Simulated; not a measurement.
Computed results, one entry a study.

```json
{"subject": "I(V) of Al(100) / 3.5 Å vacuum / Fe(100)", "lattice_ang": [[2.8623, 0.0, 0.0], [0.0, 2.8623, 0.0], [0.0, 0.0, 62.7624]], "atoms": [["Al", 0.0, 0.0, 0.1115], ["Al", 0.5, 0.5, 0.1438], ["Al", 0.0, 0.0, 0.176], ["Al", 0.5, 0.5, 0.2083], ["Al", 0.0, 0.0, 0.2405], ["Al", 0.5, 0.5, 0.2728], ["Al", 0.0, 0.0, 0.305], ["Al", 0.5, 0.5, 0.3373], ["Al", 0.0, 0.0, 0.3695], ["Al", 0.5, 0.5, 0.4018], ["Al", 0.0, 0.0, 0.434], ["Al", 0.5, 0.5, 0.4663], ["Fe", 0.5, 0.5, 0.522], ["Fe", 0.0, 0.0, 0.5449], ["Fe", 0.5, 0.5, 0.5678], ["Fe", 0.0, 0.0, 0.5907], ["Fe", 0.5, 0.5, 0.6136], ["Fe", 0.0, 0.0, 0.6365], ["Fe", 0.5, 0.5, 0.6594], ["Fe", 0.0, 0.0, 0.6823], ["Fe", 0.5, 0.5, 0.7052], ["Fe", 0.0, 0.0, 0.7282], ["Fe", 0.5, 0.5, 0.7511], ["Fe", 0.0, 0.0, 0.774], ["Fe", 0.5, 0.5, 0.7969], ["Fe", 0.0, 0.0, 0.8198], ["Fe", 0.5, 0.5, 0.8427], ["Fe", 0.0, 0.0, 0.8656], ["Fe", 0.5, 0.5, 0.8885]], "method": "plane-wave DFT, PBE, PAW files, collinear spin; density and current solved under bias between two reservoirs (Landauer), atoms on ideal sites; PAW set soft_1 (and 1 further level or step)", "program": "unnamed code", "settings_of_one_run": "cutoff 420 eV, 7×7×1 k-mesh, Fermi-Dirac occupations, smearing width 0.1 eV, left face Al(100), right face Fe(100), gap 3.5 A, plane to plane, PAW set soft 1, starting moments on Fe, summing to 51 μB", "cost": "1 run, 31 min in all on 4 threads of Intel Xeon Platinum 8375C at 2.90GHz (Ice Lake), shared host (the runs of this entry)", "notes": "The run is spin-polarised, with a total moment of 40.19 μB a cell (absolute 42.26). The program’s warnings: xc potential rough in thin density. One magnetic start was tried, and the two spins conduct in parallel without mixing.", "results": {"conductance_at_0_v": "2.0e14 S/m²", "current_density_at_minus_1p6_v": "-3.68e14 A/m²", "current_density_at_minus_0p8_v": "-1.88e14 A/m²", "current_density_at_0p8_v": "1.55e14 A/m²", "current_density_at_1p6_v": "3.68e14 A/m²", "voltage_drop_at_1p6_v": "1.37 V"}}
```

[Logs are printed without paths, hosts, clocks, repeated set-up lines and the standing remarks that a program may print on its own settings, such as how far it seeks lower states.]

[Hosts, paths, dates, database ids (printed as entryN), source tags and the programs' standing remarks are cut or masked in the printed files.]
